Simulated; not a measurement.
# Pt(111) / 5.0 Å vacuum / Pt(111): how fine must the k-mesh be?

Aim: the cost and the error of coarse meshes across the current in Pt(111) / 5.0 Å vacuum / Pt(111).

Main program and level: unnamed code; plane-wave DFT, PBE, PAW files; density and current solved under bias between two reservoirs (Landauer), atoms on ideal sites.

## 1. Starting point

The cell holds 22 atoms: 22 Pt. Cell: a = 2.773 Å, b = 2.773 Å, c = 64.285 Å, α = 90.0°, β = 90.0°, γ = 120.0°. It derives from Pt. Regions: left lead, 11 atoms (11 Pt); right lead, 11 atoms (11 Pt). Vacuum lies along c.

## 2. Transmission mesh of span 12 Å

This rung takes 5×5 points for the density and 6×6 for the transmission; the ladder names a rung by the width, 12 Å, that the transmission's count times the spacing of lattice rows has to reach. The coarsest rung comes first, to see how wrong a quick look can be.

The input, input.yaml:

```yaml
crystal:
  lattice:
    - [2.7731313745, 0.0, 0.0]
    - [-1.3865656872, 2.4016022183, 0.0]
    - [0.0, 0.0, 64.2850457142]
  atoms:
    - { symbol: Pt, position: [0.0, 0.0, 0.1088900213] }
    - { symbol: Pt, position: [0.3333333333, 0.6666666667, 0.1441120899] }
    - { symbol: Pt, position: [0.6666666667, 0.3333333333, 0.1793341584] }
    - { symbol: Pt, position: [0.0, 0.0, 0.2145562269] }
    - { symbol: Pt, position: [0.3333333333, 0.6666666667, 0.2497782955] }
    - { symbol: Pt, position: [0.6666666667, 0.3333333333, 0.285000364] }
    - { symbol: Pt, position: [0.0, 0.0, 0.3202224325] }
    - { symbol: Pt, position: [0.3333333333, 0.6666666667, 0.3554445011] }
    - { symbol: Pt, position: [0.6666666667, 0.3333333333, 0.3906665696] }
    - { symbol: Pt, position: [0.0, 0.0, 0.4258886381] }
    - { symbol: Pt, position: [0.3333333333, 0.6666666667, 0.4611107067] }
    - { symbol: Pt, position: [0.0, 0.0, 0.5388892933] }
    - { symbol: Pt, position: [0.3333333333, 0.6666666667, 0.5741113619] }
    - { symbol: Pt, position: [0.6666666667, 0.3333333333, 0.6093334304] }
    - { symbol: Pt, position: [0.0, 0.0, 0.6445554989] }
    - { symbol: Pt, position: [0.3333333333, 0.6666666667, 0.6797775675] }
    - { symbol: Pt, position: [0.6666666667, 0.3333333333, 0.714999636] }
    - { symbol: Pt, position: [0.0, 0.0, 0.7502217045] }
    - { symbol: Pt, position: [0.3333333333, 0.6666666667, 0.7854437731] }
    - { symbol: Pt, position: [0.6666666667, 0.3333333333, 0.8206658416] }
    - { symbol: Pt, position: [0.0, 0.0, 0.8558879101] }
    - { symbol: Pt, position: [0.3333333333, 0.6666666667, 0.8911099787] }
kpoints:
  mp_grid: { grid: [5, 5, 1] }
hamiltonian:
  xc: pbe
scf:
  occupations: { method: fermi_dirac, width: 0.1 }
  max_iter: 80
output:
  current_voltage:
    leads: [[4, 5], [15, 16]]
    bias: [0.5]
    kmesh: [6, 6]
    de: 0.036
    electrode_ends: [10, 11]
  write_potential: true
  write_density: true
  volumetric_format: npy
```

Started as:

```sh
$ dft run input.yaml --threads 4 --pin off --max-ram 15360MiB --backend cpu --events-out ev --progress --plain --runs-dir out
```

Numbers of over 12 decimals in the logs are rounded to 6 here.

Output:

```text
Engine: dft, aarch64-unknown-linux-gnu
Pseudopotentials: kind: paw
Pseudopotential: Pt, paw, valence charge 18, recommended cutoff 420 eV (normal), Pt.paw
Functional definition: PBE
  parameter kappa = 0.804
  parameter beta = 0.066725
  exchange = pbe_x(kappa = kappa, mu = beta*pi^2/3)
  correlation = pbe_c(beta = beta)
Crystal: 22 atoms, lattice volume = 428.136 Å³
Basis set: ecut = 420 eV, 8435 PW (Γ)
Bands: 238, of which v1, the nominal top of the filled ones, is band 198 counted from 1 (197 counted from 0)
Symmetry: 12 space group operations
Space group: P-3m1 (ITA 164), of the structure as read, at distance tolerance 7.5e-5 Å
k-points: 5 of 25
Non-local potential: Pt, projectors of the file, l = 0: 3, l = 1: 2, l = 2: 2, l = 3: 1
PAW form: soft (Blöchl's): semilocal exchange-correlation on the pseudo side does not see the compensation charge
PAW one-centre angular grid: Pt, 590 points (default); XC on 64 Gauss nodes
Initial density: superposition of atomic densities (neutral atoms: chi_scale 0, normalization atom), corrected by the library's trained network
Initial wavefunctions: pseudopotential atomic-orbital guess
Functional: x = pbe(κ = 0.804, μ = 0.219515), c = pbe(β = 0.066725)
SCF iter   1: F=—  HF=-275501.368921 eV  |F-HF|=—  |Δ(HF+E_count)|=         —  Δρ=2.01e-2  dr2=7.65e1  ethr=1.77e-3  ⟨swp⟩=6.6  Hψ=4523  notcnv=0  defer=50
preconditioner: auto → LDOS  [metal: Δε(μ)=0.022 eV  Ē_g=8.312 eV  σ=0.100 eV  W_gap=0.05  n_scr=132 (ndim 8)  ℏωp=26.6 eV  f_vac=0.202  D(μ)=48.29/eV (n_scr^D=542)  β→1.0]
SCF iter   2: F=—  HF=-275501.194613 eV  |F-HF|=—  |Δ(HF+E_count)|=   1.74e-1  Δρ=4.43e-3  dr2=3.14e-1  ethr=1.77e-3  ⟨swp⟩=1.4  Hψ=1381  notcnv=0  defer=63
SCF iter   3: F=—  HF=-275501.197947 eV  |F-HF|=—  |Δ(HF+E_count)|=   3.33e-3  Δρ=2.95e-3  dr2=4.34e-2  ethr=7.92e-5  ⟨swp⟩=2.0  Hψ=1380  notcnv=0  defer=70
SCF iter   4: F=—  HF=-275501.192762 eV  |F-HF|=—  |Δ(HF+E_count)|=   5.19e-3  Δρ=5.82e-4  dr2=7.36e-3  ethr=1.10e-5  ⟨swp⟩=2.0  Hψ=1527  notcnv=0  defer=70
SCF iter   5: F=—  HF=-275501.192846 eV  |F-HF|=—  |Δ(HF+E_count)|=   8.43e-5  Δρ=2.49e-4  dr2=6.43e-4  ethr=1.86e-6  ⟨swp⟩=2.0  Hψ=1280  notcnv=0  defer=70
SCF iter   6: F=—  HF=-275501.192869 eV  |F-HF|=—  |Δ(HF+E_count)|=   2.32e-5  Δρ=9.22e-5  dr2=1.10e-4  ethr=1.62e-7  ⟨swp⟩=2.0  Hψ=1672  notcnv=0  defer=70
SCF iter   7: F=—  HF=-275501.192863 eV  |F-HF|=—  |Δ(HF+E_count)|=   6.01e-6  Δρ=4.02e-5  dr2=2.26e-5  ethr=2.79e-8  ⟨swp⟩=2.4  Hψ=1723  notcnv=0  defer=70
SCF iter   8: F=—  HF=-275501.194138 eV  |F-HF|=—  |Δ(HF+E_count)|=   1.28e-3  Δρ=1.52e-5  dr2=3.66e-6  ethr=5.70e-9  ⟨swp⟩=2.0  Hψ=1688  notcnv=0  defer=70
SCF iter   9: F=—  HF=-275501.194138 eV  |F-HF|=—  |Δ(HF+E_count)|=   1.70e-7  Δρ=5.23e-6  dr2=5.62e-7  ethr=9.23e-10  ⟨swp⟩=2.2  Hψ=1682  notcnv=0  defer=70
SCF iter  10: F=-275501.194138 eV  HF=-275501.194138 eV  |F-HF|=3.25e-8  |Δ(HF+E_count)|=   2.29e-8  Δρ=1.51e-6  dr2=3.96e-8  ethr=2.53e-11  ⟨swp⟩=12.2  Hψ=4216  notcnv=0
SCF 1 converged in 10 iterations: F = -275501.194138 eV  dr2 = 3.96e-8
  greatest PAW one-centre occupation: 1.000 electrons in one spin orbital (limit 2), on the Pt atom at site 14 (counted from 0), in its partial waves of l = 0
bias +0 V, iteration  1: dr2 1.52e-1 eV, mean Fermi level 16.8683 eV
bias +0 V, iteration  2: dr2 2.26e-3 eV, mean Fermi level 16.8654 eV
bias +0 V, iteration  3: dr2 1.21e-3 eV, mean Fermi level 16.8694 eV
bias +0 V, iteration  4: dr2 1.66e-4 eV, mean Fermi level 16.8683 eV
bias +0 V, iteration  5: dr2 5.07e-5 eV, mean Fermi level 16.8700 eV
bias +0 V, iteration  6: dr2 4.49e-6 eV, mean Fermi level 16.8693 eV
bias +0 V, iteration  7: dr2 5.63e-6 eV, mean Fermi level 16.8698 eV
bias +0 V, iteration  8: dr2 3.93e-7 eV, mean Fermi level 16.8695 eV
bias +0 V, iteration  9: dr2 7.10e-7 eV, mean Fermi level 16.8697 eV
bias +0 V, iteration 10: dr2 2.85e-8 eV, mean Fermi level 16.8695 eV
bias +0 V, iteration 11: dr2 3.54e-7 eV, mean Fermi level 16.8696 eV
bias +0 V, iteration 12: dr2 3.44e-8 eV, mean Fermi level 16.8696 eV
bias +0.5 V, iteration  1: dr2 3.28e3 eV, mean Fermi level 16.8914 eV
bias +0.5 V, iteration  2: dr2 1.85e2 eV, mean Fermi level 16.8580 eV
bias +0.5 V, iteration  3: dr2 6.12e1 eV, mean Fermi level 16.8677 eV
bias +0.5 V, iteration  4: dr2 9.37e-1 eV, mean Fermi level 16.8736 eV
bias +0.5 V, iteration  5: dr2 7.15e-3 eV, mean Fermi level 16.8722 eV
bias +0.5 V, iteration  6: dr2 4.07e-4 eV, mean Fermi level 16.8721 eV
bias +0.5 V, iteration  7: dr2 1.35e-4 eV, mean Fermi level 16.8716 eV
bias +0.5 V, iteration  8: dr2 2.96e-5 eV, mean Fermi level 16.8718 eV
bias +0.5 V, iteration  9: dr2 1.07e-5 eV, mean Fermi level 16.8718 eV
bias +0.5 V, iteration 10: dr2 4.54e-7 eV, mean Fermi level 16.8718 eV
bias +0.5 V, iteration 11: dr2 8.20e-8 eV, mean Fermi level 16.8718 eV
transmission: 29 of 280 steps passed
transmission: 57 of 280 steps passed
[...]
transmission: 280 of 280 steps passed
WARN: The output density's exchange-correlation potential varies sharply where the density is thin. Do not read a vacuum level from v_tot or v_xc, or from such a field of the output density. On a cell that repeats whose density bears no net charge and no dipole along the vacuum's axis use v_es (v_loc + v_h of the components); under efield.dipole_correction with no amplitude use v_es + v_field, which holds any externa [...]
SCF converged after 10 iterations
Free energy (F): -275501.194138 eV
Harris-Foulkes:  -275501.194138 eV  (|F-HF|=3.25e-8)
Internal energy: -275499.608718 eV  (E = F + TS)
E sigma→0 (E₀):  -275500.401428 eV
Entropy (-TS):   -1.585420 eV (-72.065 meV/atom)
Fermi energy:    16.864162 eV
--- Per-component energies (eV) ---
  E_band       = -5367.688376
  E_kinetic    = 14038.319878
  E_local      = -662573.426513  (includes V_loc(G=0)·N_el)
  E_nonlocal   = 4400.749933
  E_hartree    = 325889.556485
  E_xc         = -5760.419118
  E_vxc        = -6664.030121  (∫ρ·V_xc dr)
  E_paw        = -207989.806149  (= ΣΔE_a)
  E_vpaw       = -6348.382309  (= ΣTr[D̂ρ^β])
  E_aug_tail   = 0.004456  (compensation charges beyond the density's cutoff)
  E_ewald      = 256495.412308
  E_smearing   = -1.585420  (= −TS)
  E_closure    = 0.000000  (closes the sum)
  Σ components = -275501.194138   (vs F -275501.194138, Δ=0.00e0)
--- Band table (eV; the first three rows and the last of 5) ---
  k-point 0: bands = [... 194 lower, 15.6161, 15.6161, 15.7026, 15.7756, 15.9228, 15.9228, 15.9230, 15.9230, ... 36 higher]
  k-point 1: bands = [... 194 lower, 15.6640, 15.7128, 15.7616, 15.7617, 15.9970, 15.9972, 16.2055, 16.2591, ... 36 higher]
  k-point 2: bands = [... 194 lower, 16.8745, 16.8746, 16.9082, 16.9097, 16.9269, 16.9269, 17.0316, 17.0334, ... 36 higher]
  k-point 4: bands = [... 194 lower, 17.0193, 17.0194, 17.0393, 17.0396, 20.3283, 20.3283, 20.3679, 20.3680, ... 36 higher]
--- Current–voltage curve ---
  leads      : [4, 5] from 7.00 to 29.64 and [15, 16] from 34.64 to 57.29 Å, reservoirs outside 21.41 and 42.88
  electrodes : end at 29.64 and 34.64 Å
  density    : 243 bands, filled at a thermal energy of 1.000e-1 eV; current at 300 K
  bias (V)   current (A)   every other point   every other energy   edges, levels   drop (V)   electrons moved   misfit (meV)   iterations
        +0      0.0000e0            0.0000e0             0.0000e0        0.0000e0     +0.000            0.00e0           22.2   12
      +0.5     1.1019e-6           7.1358e-7            1.1027e-6      3.6123e-10     +0.496           6.20e-3           22.7   11
  At 0 V the conductance is 2.1766e-6 S, 3.2682e13 S/m².
```

Wall time 2 min (4 threads of Arm Neoverse V1, shared host); peak memory 2.7 GiB.

In the SCF lines HF is the Harris–Foulkes energy and dr2 the Hartree energy of the density residual, in eV; the loop may stop once dr2 is under the threshold and the program's other checks hold. Hψ counts applications of the Hamiltonian.

The run finished; it serves as a test, and its numbers are not taken as the result.

## 3. Transmission mesh of span 25 Å

This rung takes 8×8 points for the density and 12×12 for the transmission; the ladder names a rung by the width, 25 Å, that the transmission's count times the spacing of lattice rows has to reach.

input.yaml: that of step 2 with these lines changed.

```diff
@@ -29,3 +29,3 @@
 kpoints:
-  mp_grid: { grid: [5, 5, 1] }
+  mp_grid: { grid: [8, 8, 1] }
 hamiltonian:
@@ -39,3 +39,3 @@
     bias: [0.5]
-    kmesh: [6, 6]
+    kmesh: [12, 12]
     de: 0.036
```

Output:

```text
[...]
Crystal: 22 atoms, lattice volume = 428.136 Å³
Basis set: ecut = 420 eV, 8435 PW (Γ)
Bands: 238, of which v1, the nominal top of the filled ones, is band 198 counted from 1 (197 counted from 0)
Symmetry: 12 space group operations
[...]
k-points: 10 of 64
[...]
SCF iter   1: F=—  HF=-275504.275459 eV  |F-HF|=—  |Δ(HF+E_count)|=         —  Δρ=1.98e-2  dr2=7.32e1  ethr=1.77e-3  ⟨swp⟩=7.0  Hψ=9159  notcnv=0  defer=71
[...]
SCF iter  10: F=-275504.059198 eV  HF=-275504.059198 eV  |F-HF|=6.58e-8  |Δ(HF+E_count)|=   4.33e-8  Δρ=2.62e-6  dr2=7.54e-8  ethr=2.53e-11  ⟨swp⟩=10.9  Hψ=10747  notcnv=0
SCF 1 converged in 10 iterations: F = -275504.059198 eV  dr2 = 7.54e-8
[...]
bias +0 V, iteration  1: dr2 1.42e-1 eV, mean Fermi level 16.8217 eV
bias +0 V, iteration  2: dr2 4.12e-3 eV, mean Fermi level 16.8197 eV
bias +0 V, iteration  3: dr2 2.35e-3 eV, mean Fermi level 16.8234 eV
bias +0 V, iteration  4: dr2 3.11e-4 eV, mean Fermi level 16.8226 eV
bias +0 V, iteration  5: dr2 7.65e-5 eV, mean Fermi level 16.8232 eV
bias +0 V, iteration  6: dr2 9.30e-6 eV, mean Fermi level 16.8230 eV
bias +0 V, iteration  7: dr2 2.89e-6 eV, mean Fermi level 16.8232 eV
bias +0 V, iteration  8: dr2 3.93e-7 eV, mean Fermi level 16.8230 eV
bias +0 V, iteration  9: dr2 6.86e-8 eV, mean Fermi level 16.8230 eV
bias +0.5 V, iteration  1: dr2 2.09e3 eV, mean Fermi level 16.8480 eV
bias +0.5 V, iteration  2: dr2 5.00e2 eV, mean Fermi level 16.8295 eV
bias +0.5 V, iteration  3: dr2 1.53e0 eV, mean Fermi level 16.8212 eV
bias +0.5 V, iteration  4: dr2 7.47e-1 eV, mean Fermi level 16.8243 eV
bias +0.5 V, iteration  5: dr2 4.05e-2 eV, mean Fermi level 16.8245 eV
bias +0.5 V, iteration  6: dr2 4.43e-3 eV, mean Fermi level 16.8244 eV
bias +0.5 V, iteration  7: dr2 5.06e-5 eV, mean Fermi level 16.8244 eV
bias +0.5 V, iteration  8: dr2 2.96e-5 eV, mean Fermi level 16.8242 eV
bias +0.5 V, iteration  9: dr2 3.17e-6 eV, mean Fermi level 16.8242 eV
bias +0.5 V, iteration 10: dr2 1.99e-6 eV, mean Fermi level 16.8242 eV
bias +0.5 V, iteration 11: dr2 3.77e-8 eV, mean Fermi level 16.8242 eV
transmission: 78 of 760 steps passed
transmission: 152 of 760 steps passed
[...]
transmission: 760 of 760 steps passed
[...]
SCF converged after 10 iterations
Free energy (F): -275504.059198 eV
[...]
Internal energy: -275502.749602 eV  (E = F + TS)
E sigma→0 (E₀):  -275503.404400 eV
Entropy (-TS):   -1.309596 eV (-59.527 meV/atom)
Fermi energy:    16.817583 eV
[...]
--- Band table (eV; the first three rows and the last of 10) ---
  k-point 0: bands = [... 194 lower, 15.5962, 15.5962, 15.6831, 15.7560, 15.9062, 15.9062, 15.9063, 15.9063, ... 36 higher]
  k-point 1: bands = [... 194 lower, 15.4735, 15.5424, 15.6594, 15.6596, 15.7908, 15.8579, 15.9418, 15.9420, ... 36 higher]
  k-point 2: bands = [... 194 lower, 15.8404, 15.8657, 15.8659, 15.8851, 16.0283, 16.0285, 16.3117, 16.3120, ... 36 higher]
  k-point 9: bands = [... 194 lower, 16.8540, 16.8540, 16.8723, 16.8728, 20.7439, 20.7441, 20.7468, 20.7472, ... 36 higher]
--- Current–voltage curve ---
[...]
electrodes : end at 29.64 and 34.64 Å
  density    : 250 bands, filled at a thermal energy of 1.000e-1 eV; current at 300 K
[...]
+0.5     1.2253e-6           1.1142e-6            1.2251e-6       5.2602e-9     +0.495           7.25e-3           27.2   11
  At 0 V the conductance is 2.4240e-6 S, 3.6396e13 S/m².
```

Wall time 4 min (4 threads); peak memory 3.2 GiB; 15 min of CPU time.

The run finished; it serves as a test, and its numbers are not taken as the result.

## 4. Transmission mesh of span 50 Å

This rung takes 8×8 points for the density and 22×22 for the transmission; the ladder names a rung by the width, 50 Å, that the transmission's count times the spacing of lattice rows has to reach.

input.yaml: that of step 3 with these lines changed.

```diff
@@ -39,3 +39,3 @@
     bias: [0.5]
-    kmesh: [12, 12]
+    kmesh: [22, 22]
     de: 0.036
```

Output:

```text
[...]
Crystal: 22 atoms, lattice volume = 428.136 Å³
Basis set: ecut = 420 eV, 8435 PW (Γ)
Bands: 238, of which v1, the nominal top of the filled ones, is band 198 counted from 1 (197 counted from 0)
Symmetry: 12 space group operations
[...]
k-points: 10 of 64
[...]
SCF iter   1: F=—  HF=-275504.275459 eV  |F-HF|=—  |Δ(HF+E_count)|=         —  Δρ=1.98e-2  dr2=7.32e1  ethr=1.77e-3  ⟨swp⟩=7.0  Hψ=9159  notcnv=0  defer=71
[...]
SCF iter  10: F=-275504.059198 eV  HF=-275504.059198 eV  |F-HF|=6.58e-8  |Δ(HF+E_count)|=   4.33e-8  Δρ=2.62e-6  dr2=7.54e-8  ethr=2.53e-11  ⟨swp⟩=10.9  Hψ=10747  notcnv=0
SCF 1 converged in 10 iterations: F = -275504.059198 eV  dr2 = 7.54e-8
[...]
bias +0 V, iteration  1: dr2 1.42e-1 eV, mean Fermi level 16.8217 eV
bias +0 V, iteration  2: dr2 4.12e-3 eV, mean Fermi level 16.8197 eV
bias +0 V, iteration  3: dr2 2.35e-3 eV, mean Fermi level 16.8234 eV
bias +0 V, iteration  4: dr2 3.11e-4 eV, mean Fermi level 16.8226 eV
bias +0 V, iteration  5: dr2 7.65e-5 eV, mean Fermi level 16.8232 eV
bias +0 V, iteration  6: dr2 9.30e-6 eV, mean Fermi level 16.8230 eV
bias +0 V, iteration  7: dr2 2.89e-6 eV, mean Fermi level 16.8232 eV
bias +0 V, iteration  8: dr2 3.93e-7 eV, mean Fermi level 16.8230 eV
bias +0 V, iteration  9: dr2 6.86e-8 eV, mean Fermi level 16.8230 eV
bias +0.5 V, iteration  1: dr2 2.09e3 eV, mean Fermi level 16.8480 eV
bias +0.5 V, iteration  2: dr2 5.00e2 eV, mean Fermi level 16.8295 eV
bias +0.5 V, iteration  3: dr2 1.53e0 eV, mean Fermi level 16.8212 eV
bias +0.5 V, iteration  4: dr2 7.47e-1 eV, mean Fermi level 16.8243 eV
bias +0.5 V, iteration  5: dr2 4.05e-2 eV, mean Fermi level 16.8245 eV
bias +0.5 V, iteration  6: dr2 4.43e-3 eV, mean Fermi level 16.8244 eV
bias +0.5 V, iteration  7: dr2 5.06e-5 eV, mean Fermi level 16.8244 eV
bias +0.5 V, iteration  8: dr2 2.96e-5 eV, mean Fermi level 16.8242 eV
bias +0.5 V, iteration  9: dr2 3.17e-6 eV, mean Fermi level 16.8242 eV
bias +0.5 V, iteration 10: dr2 1.99e-6 eV, mean Fermi level 16.8242 eV
bias +0.5 V, iteration 11: dr2 3.77e-8 eV, mean Fermi level 16.8242 eV
transmission: 208 of 2080 steps passed
transmission: 417 of 2080 steps passed
[...]
transmission: 2080 of 2080 steps passed
[...]
SCF converged after 10 iterations
Free energy (F): -275504.059198 eV
[...]
Internal energy: -275502.749602 eV  (E = F + TS)
E sigma→0 (E₀):  -275503.404400 eV
Entropy (-TS):   -1.309596 eV (-59.527 meV/atom)
Fermi energy:    16.817583 eV
[...]
--- Band table (eV; the first three rows and the last of 10) ---
  k-point 0: bands = [... 194 lower, 15.5962, 15.5962, 15.6831, 15.7560, 15.9062, 15.9062, 15.9063, 15.9063, ... 36 higher]
  k-point 1: bands = [... 194 lower, 15.4735, 15.5424, 15.6594, 15.6596, 15.7908, 15.8579, 15.9418, 15.9420, ... 36 higher]
  k-point 2: bands = [... 194 lower, 15.8404, 15.8657, 15.8659, 15.8851, 16.0283, 16.0285, 16.3117, 16.3120, ... 36 higher]
  k-point 9: bands = [... 194 lower, 16.8540, 16.8540, 16.8723, 16.8728, 20.7439, 20.7441, 20.7468, 20.7472, ... 36 higher]
--- Current–voltage curve ---
[...]
electrodes : end at 29.64 and 34.64 Å
  density    : 250 bands, filled at a thermal energy of 1.000e-1 eV; current at 300 K
[...]
At 0 V the conductance is 2.6572e-6 S, 3.9899e13 S/m².
```

Wall time 5.2 min (4 threads); peak memory 3.2 GiB; 19 min of CPU time.

This step gave:

```yaml
free_energy: -275504.0592 eV
energy_at_zero_smearing: -275503.4044 eV
fermi_energy: 16.82 eV
conductance_at_0_v: 3.99e13 S/m²
conductance_at_0_v_per_cell: 0.03430 G₀
current_at_0p5_v: 1.38e-6 A
voltage_drop_at_0p5_v: 0.4952 V
cell_area: 6.660 Å²
i_v_at_the_lowest_positive_bias_per_cell: 0.03552 G₀
```

Cell area 6.660 Å². The current through one cell, I by bias:

| bias (V) | current through one cell, I (μA) |
| --- | --- |
| 0.000 | 0 |
| 0.500 | 1.38 |

Curves for up to five of the biases; the window between the two Fermi levels is ±V/2. Transmission per spin, zone mean against energy, zero at the mean Fermi level; read off at these points:

| energy (eV) | 0 V | 0.5 V |
| --- | --- | --- |
| -0.540 | - | 0.0453 |
| -0.504 | - | 0.0438 |
| -0.468 | - | 0.0456 |
| -0.432 | - | 0.0475 |
| -0.396 | - | 0.0540 |
| -0.360 | - | 0.0528 |
| -0.324 | - | 0.0487 |
| -0.288 | 0.0579 | 0.0484 |
| -0.252 | 0.0484 | 0.0453 |
| -0.216 | 0.0487 | 0.0403 |
| -0.180 | 0.0460 | 0.0380 |
| -0.144 | 0.0454 | 0.0370 |
| -0.108 | 0.0425 | 0.0351 |
| -0.072 | 0.0383 | 0.0355 |
| -0.036 | 0.0376 | 0.0368 |
| 0.000 | 0.0349 | 0.0342 |
| 0.036 | 0.0298 | 0.0350 |
| 0.072 | 0.0296 | 0.0338 |
| 0.108 | 0.0288 | 0.0344 |
| 0.144 | 0.0287 | 0.0332 |
| 0.180 | 0.0289 | 0.0336 |
| 0.216 | 0.0296 | 0.0316 |
| 0.252 | 0.0293 | 0.0304 |
| 0.288 | 0.0296 | 0.0291 |
| 0.324 | - | 0.0296 |
| 0.360 | - | 0.0301 |
| 0.396 | - | 0.0307 |
| 0.432 | - | 0.0314 |
| 0.468 | - | 0.0302 |
| 0.504 | - | 0.0281 |
| 0.540 | - | 0.0285 |

The open channels of the leads at 0 V, zone mean by energy, zero at the Fermi level:

| energy (eV) | channels left | channels right |
| --- | --- | --- |
| -0.288 | 1.84 | 1.84 |
| -0.252 | 1.96 | 1.96 |
| -0.216 | 2 | 2 |
| -0.180 | 1.99 | 1.99 |
| -0.144 | 2.09 | 2.09 |
| -0.108 | 1.98 | 1.98 |
| -0.072 | 1.90 | 1.90 |
| -0.036 | 1.94 | 1.94 |
| 0.000 | 1.90 | 1.88 |
| 0.036 | 1.62 | 1.62 |
| 0.072 | 1.51 | 1.51 |
| 0.108 | 1.41 | 1.41 |
| 0.144 | 1.32 | 1.32 |
| 0.180 | 1.27 | 1.27 |
| 0.216 | 1.28 | 1.28 |
| 0.252 | 1.12 | 1.12 |
| 0.288 | 1.04 | 1.04 |

The Hartree potential energy less that at 0 V, planar mean, 0.5 V by z:

| z (Å) | Hartree potential energy less that at 0 V, planar mean, 0.5 V (eV) |
| --- | --- |
| 0.0 | -0.00163 |
| 2.5 | 0.114 |
| 5.0 | 0.225 |
| 7.5 | 0.251 |
| 10.0 | 0.251 |
| 12.5 | 0.251 |
| 15.0 | 0.249 |
| 17.5 | 0.249 |
| 20.0 | 0.248 |
| 22.5 | 0.249 |
| 25.0 | 0.251 |
| 27.5 | 0.250 |
| 30.0 | 0.246 |
| 32.5 | -0.0799 |
| 35.0 | -0.245 |
| 37.5 | -0.247 |
| 40.0 | -0.247 |
| 42.5 | -0.246 |
| 45.0 | -0.247 |
| 47.5 | -0.247 |
| 50.0 | -0.248 |
| 52.5 | -0.249 |
| 55.0 | -0.249 |
| 57.5 | -0.249 |
| 60.0 | -0.198 |
| 62.5 | -0.0843 |

The biased cycles converged, and the potential of a lead differs from one period to the next by at most 27 meV, within some hundredths of an eV as wanted.

(Part 1 of 2 ends here.)

[Logs are printed without paths, hosts, clocks, repeated set-up lines and the standing remarks that a program may print on its own settings, such as how far it seeks lower states.]

[Hosts, paths, dates, database ids (printed as entryN), source tags and the programs' standing remarks are cut or masked in the printed files.]
